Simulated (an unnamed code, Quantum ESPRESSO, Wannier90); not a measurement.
# Ballistic channels from Wannier functions: zigzag Ru chain, bond 2.25 Å, width 1.6 Å, part 2 of 5

Wanted: localised orbitals and the quantum conductance of this wire: zigzag Ru chain, bond 2.25 Å, width 1.6 Å.

Quantum ESPRESSO 7.5 and Wannier90 3.1.0; plane-wave DFT, PBE, GBRV ultrasoft pseudopotentials; cross-check by the unnamed code with PAW datasets.

So far. Step 2 (Self-consistent run): The run needed 12 iterations to bring the estimated error under 1e-07 Ry; the largest force on any atom, held or free, is 0.90 eV/Å.

## Step 4: Neighbour list from wannier90 -pp

Level of this step: maximally localised Wannier functions and ballistic conductance; plane-wave DFT, PBE, GBRV ultrasoft pseudopotentials (Wannier90).

The .win file sets projections and windows: states in the frozen window are kept exactly, the outer window gives room to disentangle.

Contents of wan.win:

```
num_wann = 18
num_bands = 40
num_iter = 200
num_print_cycles = 20
conv_tol = 1e-8
conv_window = 5
guiding_centres = true
dis_num_iter = 1500
dis_conv_tol = 1e-8
dis_win_min = -11.6796
dis_win_max = 8.3204
dis_froz_max = 0.8204
search_shells = 120
fermi_energy = -0.6796

transport = true
transport_mode = bulk
one_dim_axis = z
dist_cutoff = 18.88
dist_cutoff_mode = one_dim
tran_win_min = -4.0
tran_win_max = 2.0
tran_energy_step = 0.02

bands_plot = true
bands_num_points = 96
begin kpoint_path
G 0.0 0.0 0.0 Z 0.0 0.0 0.5
end kpoint_path

begin projections
Ru:s;p;d
end projections

begin unit_cell_cart
ang
  9.0000000000 0.0000000000 0.0000000000
  0.0000000000 8.0000000000 0.0000000000
  0.0000000000 0.0000000000 3.1638584039
end unit_cell_cart

begin atoms_frac
  Ru -0.0888888889 0.0000000000 0.0000000000
  Ru 0.0888888889 0.0000000000 0.5000000000
end atoms_frac

mp_grid = 1 1 12
begin kpoints
  0.0 0.0 0.0000000000
  0.0 0.0 0.0833333333
  0.0 0.0 0.1666666667
  0.0 0.0 0.2500000000
  0.0 0.0 0.3333333333
  0.0 0.0 0.4166666667
  0.0 0.0 0.5000000000
  0.0 0.0 0.5833333333
  0.0 0.0 0.6666666667
  0.0 0.0 0.7500000000
  0.0 0.0 0.8333333333
  0.0 0.0 0.9166666667
end kpoints
```

Started as:

```bash
OMP_NUM_THREADS=1 wannier90.x -pp wan > wan.pp.log
```

The log of the run:

```text
+---------------------------------------------------+
             |                                                   |
             |                   WANNIER90                       |
             |                                                   |
             +---------------------------------------------------+
             |                                                   |
             |        Welcome to the Maximally-Localized         |
             |        Generalized Wannier Functions code         |
             |                             |
             |                                                   |
             |                                                   |
             |  Wannier90 Developer Group:                       |
             |    Giovanni Pizzi    (EPFL)                       |
             |    Valerio Vitale    (Cambridge)                  |
             |    David Vanderbilt  (Rutgers University)         |
             |    Nicola Marzari    (EPFL)                       |
             |    Ivo Souza         (Universidad del Pais Vasco) |
             |    Arash A. Mostofi  (Imperial College London)    |
             |    Jonathan R. Yates (University of Oxford)       |
             |                                                   |
             |  For the full list of Wannier90 3.x authors,      |
             |  please check the code documentation and the      |
             |  README on the GitHub page of the code            |
             |                                                   |
             |                                                   |
             |  Please cite                                      |
             |                                                   |
             |  [ref] "Wannier90 as a community code:            |
             |        new features and applications",            |
             |        G. Pizzi et al., J. Phys. Cond. Matt. 32,  |
             |        165902 (2020).                             |
             |            |
             |                                                   |
             |  in any publications arising from the use of      |
             |  this code. For the method please cite            |
             |                                                   |
             |  [ref] "Maximally Localized Generalised Wannier   |
             |         Functions for Composite Energy Bands"     |
             |         N. Marzari and D. Vanderbilt              |
             |         Phys. Rev. B 56 12847 (1997)              |
             |                                                   |
             |  [ref] "Maximally Localized Wannier Functions     |
             |         for Entangled Energy Bands"               |
             |         I. Souza, N. Marzari and D. Vanderbilt    |
             |         Phys. Rev. B 65 035109 (2001)             |
             |                                                   |
             |                                                   |
             | Copyright (c) 1996-2020                           |
             |        The Wannier90 Developer Group and          |
             |        individual contributors                    |
             |                                                   |
             |      Release: 3.1.0        5th March    2020      |
             |                                                   |
             | This program is free software; you can            |
             | redistribute it and/or modify it under the terms  |
             | of the GNU General Public License as published by |
             | the Free Software Foundation; either version 2 of |
             | the License, or (at your option) any later version|
             |                                                   |
             | This program is distributed in the hope that it   |
             | will be useful, but WITHOUT ANY WARRANTY; without |
             | even the implied warranty of MERCHANTABILITY or   |
             | FITNESS FOR A PARTICULAR PURPOSE. See the GNU     |
             | General Public License for more details.          |
             |                                                   |
             | You should have received a copy of the GNU General|
             | Public License along with this program; if not,   |
             | write to the Free Software Foundation, Inc.,      |
             | 675 Mass Ave, Cambridge, MA 02139, USA.           |
             |                                                   |
             +---------------------------------------------------+
[date or host left out]
             +---------------------------------------------------+

 ******************************************************************************
 * -> Using CODATA 2006 constant values                                       *
 *    (                      *
 * -> Using Bohr value from CODATA                                            *
 ******************************************************************************

 Running in serial (with parallel executable)

                                    ------
                                    SYSTEM
                                    ------

                              Lattice Vectors (Ang)
                    a_1     9.000000   0.000000   0.000000
                    a_2     0.000000   8.000000   0.000000
                    a_3     0.000000   0.000000   3.163858

                   Unit Cell Volume:     227.79781  (Ang^3)

                        Reciprocal-Space Vectors (Ang^-1)
                    b_1     0.698132   0.000000   0.000000
                    b_2     0.000000   0.785398   0.000000
                    b_3     0.000000   0.000000   1.985925

 *----------------------------------------------------------------------------*
 |   Site       Fractional Coordinate          Cartesian Coordinate (Ang)     |
 +----------------------------------------------------------------------------+
 | Ru   1  -0.08889   0.00000   0.00000   |   -0.80000   0.00000   0.00000    |
 | Ru   2   0.08889   0.00000   0.50000   |    0.80000   0.00000   1.58193    |
 *----------------------------------------------------------------------------*
                                ------------
                                K-POINT GRID
                                ------------

             Grid size =  1 x  1 x 12      Total points =   12

 *---------------------------------- MAIN ------------------------------------*
 |  Number of Wannier Functions               :                18             |
[...]
|  Iterations before starting guiding centres:                 0             |
 |  Iterations between using guiding centres  :                 1             |
 *----------------------------------------------------------------------------*
 *------------------------------- DISENTANGLE --------------------------------*
 |  Using band disentanglement                :                 T             |
 |  Total number of iterations                :              1500             |
 |  Mixing ratio                              :             0.500             |
 |  Convergence tolerence                     :         1.000E-08             |
 |  Convergence window                        :                 3             |
 *----------------------------------------------------------------------------*
 *-------------------------------- PLOTTING ----------------------------------*
 |  Plotting interpolated bandstructure       :                 T             |
 |   Number of K-path sections                :                 1             |
 |   Divisions along first K-path section     :                96             |
 |   Output format                            :           gnuplot             |
 |   Output mode                              :               s-k             |
 *----------------------------------------------------------------------------*
 |   K-space path sections:                                                   |
 |    From: G       0.000  0.000  0.000     To: Z       0.000  0.000  0.500   |
 *----------------------------------------------------------------------------*
 *------------------------------- TRANSPORT ----------------------------------*
 |  Transport mode                            :              bulk             |
 |   Hamiltonian from external files          :                 F             |
 |   System extended in                       :                 z             |
 |   Centre of the unit cell to which WF are translated (fract. coords):      |
 |                                       0.000000,    0.000000,    0.000000   |
 |  Fermi energy (eV)                         :            -0.680             |
 *----------------------------------------------------------------------------*

 *---------------------------------- K-MESH ----------------------------------*
 +----------------------------------------------------------------------------+
 |                    Distance to Nearest-Neighbour Shells                    |
 |                    ------------------------------------                    |
 |          Shell             Distance (Ang^-1)          Multiplicity         |
 |          -----             -----------------          ------------         |
 |             1                   0.165494                      2            |
 |             2                   0.330987                      2            |
 |             3                   0.496481                      2            |
 |             4                   0.661975                      2            |
 |             5                   0.698132                      2            |
 |             6                   0.717479                      4            |
 |             7                   0.772619                      4            |
 |             8                   0.785398                      2            |
 |             9                   0.802645                      4            |
 |            10                   0.827469                      2            |
 |            11                   0.852293                      4            |
 |            12                   0.856669                      4            |
 |            13                   0.929163                      4            |
 |            14                   0.962080                      4            |
 |            15                   0.992962                      2            |
 |            16                   1.027162                      4            |
[...]
|           113                   2.294237                      4            |
 |           114                   2.303306                      8            |
 |           115                   2.316912                      2            |
 |           116                   2.317858                      4            |
 |           117                   2.324420                      8            |
 |           118                   2.332713                      8            |
 |           119                   2.356194                      2            |
 |           120                   2.361999                      4            |
 +----------------------------------------------------------------------------+
 | The b-vectors are chosen automatically                                     |
 | SVD found small singular value, Rejecting this shell and trying the next   |
 | SVD found small singular value, Rejecting this shell and trying the next   |
 | The following shells are used:   1,  5,  8                                 |
 +----------------------------------------------------------------------------+
 |                        Shell   # Nearest-Neighbours                        |
 |                        -----   --------------------                        |
 |                          1               2                                 |
 |                          5               2                                 |
 |                          8               2                                 |
 +----------------------------------------------------------------------------+
 | Completeness relation is fully satisfied [Eq. (B1), PRB 56, 12847 (1997)]  |
 +----------------------------------------------------------------------------+
 |                  b_k Vectors (Ang^-1) and Weights (Ang^2)                  |
 |                  ----------------------------------------                  |
 |            No.         b_k(x)      b_k(y)      b_k(z)        w_b           |
 |            ---        --------------------------------     --------        |
 |             1         0.000000    0.000000    0.165494    18.256051        |
 |             2         0.000000    0.000000   -0.165494    18.256051        |
 |             3         0.698132    0.000000    0.000000     1.025877        |
 |             4        -0.698132    0.000000    0.000000     1.025877        |
 |             5         0.000000    0.785398    0.000000     0.810569        |
 |             6         0.000000   -0.785398    0.000000     0.810569        |
 +----------------------------------------------------------------------------+
 |                           b_k Directions (Ang^-1)                          |
 |                           -----------------------                          |
 |            No.           x           y           z                         |
 |            ---        --------------------------------                     |
 |             1         0.000000    0.000000    0.165494                     |
 |             2         0.698132    0.000000    0.000000                     |
 |             3         0.000000    0.785398    0.000000                     |
 +----------------------------------------------------------------------------+

 *============================================================================*

 Starting a new Wannier90 calculation ...

 Exiting... wan.nnkp written.
```

## Step 5: Overlaps and projections

pw2wannier90.x computes the overlaps between neighbouring k-points and the projections.

Contents of wan.p2w.in:

```
&inputpp
  prefix = 'nscf'
  outdir = './out'
  seedname = 'wan'
  write_mmn = .true.
  write_amn = .true.
  write_unk = .false.
/
```

Started as:

```bash
OMP_NUM_THREADS=1 mpirun -n 2 pw2wannier90.x -in wan.p2w.in > wan.p2w.out
```

The log of the run:

```text
[banner, memory and clock lines left out]
Program PW2WANNIER v.7.5 starts

          URL

     Reading nscf_save data

     ./out/nscf.save/

     IMPORTANT: XC functional enforced from input :
     Exchange-correlation= PBE
                           (   1   4   3   4   0   0   0)
     Any further DFT definition will be discarded
     Please, verify this is what you really want

     negative rho (up, down):  1.494E-01 0.000E+00
     Reading collected, re-writing distributed wavefunctions

      Spin CASE ( default = unpolarized )

  Wannier mode is: standalone

  -----------------
  *** Reading nnkp
  -----------------

  Checking info from wannier.nnkp file

  - Real lattice is ok
  - Reciprocal lattice is ok
  - K-points are ok
  - Number of wannier functions is ok ( 18)
  - All guiding functions are given

  Projections:
   -0.088890    0.000000    0.000000  0  1  1    1.000000
   -0.088890    0.000000    0.000000  1  1  1    1.000000
   -0.088890    0.000000    0.000000  1  2  1    1.000000
   -0.088890    0.000000    0.000000  1  3  1    1.000000
   -0.088890    0.000000    0.000000  2  1  1    1.000000
   -0.088890    0.000000    0.000000  2  2  1    1.000000
   -0.088890    0.000000    0.000000  2  3  1    1.000000
   -0.088890    0.000000    0.000000  2  4  1    1.000000
   -0.088890    0.000000    0.000000  2  5  1    1.000000
    0.088890    0.000000    0.175770  0  1  1    1.000000
    0.088890    0.000000    0.175770  1  1  1    1.000000
    0.088890    0.000000    0.175770  1  2  1    1.000000
    0.088890    0.000000    0.175770  1  3  1    1.000000
    0.088890    0.000000    0.175770  2  1  1    1.000000
    0.088890    0.000000    0.175770  2  2  1    1.000000
    0.088890    0.000000    0.175770  2  3  1    1.000000
    0.088890    0.000000    0.175770  2  4  1    1.000000
    0.088890    0.000000    0.175770  2  5  1    1.000000

  Reading data about k-point neighbours

  All neighbours are found

  Opening pp-files

  *** Compute  A projections

  Number of local k points =       12
       1       2       3       4       5       6       7       8       9      10
      11      12
  AMN calculated

  ---------------
  *** Compute  M
  ---------------

  Number of local k points =       12
       1       2       3       4       5       6       7       8       9      10
      11      12
  MMN calculated

  *** Orbital terms are not computed

  *** SHC terms are not computed

  ----------------
  *** Write bands
  ----------------

  *** Plot info is not printed

  *** Parity info is not printed

  ------------
  *** Stop pp
  ------------

     Internal routines:
```

(Continued in part 3 of 5.)

[Logs are printed without paths, hosts, clocks, repeated set-up lines and the standing remarks that a program may print on its own settings, such as how far it seeks lower states.]

[Hosts, paths, dates, database ids (printed as entryN), source tags and the programs' standing remarks are cut or masked in the printed files.]

[Maps of the electrostatic potential energy from the unnamed code leave out the sawtooth potential of an applied field or a dipole correction, so their vacuum need not be flat; planar profiles and work functions include it.]
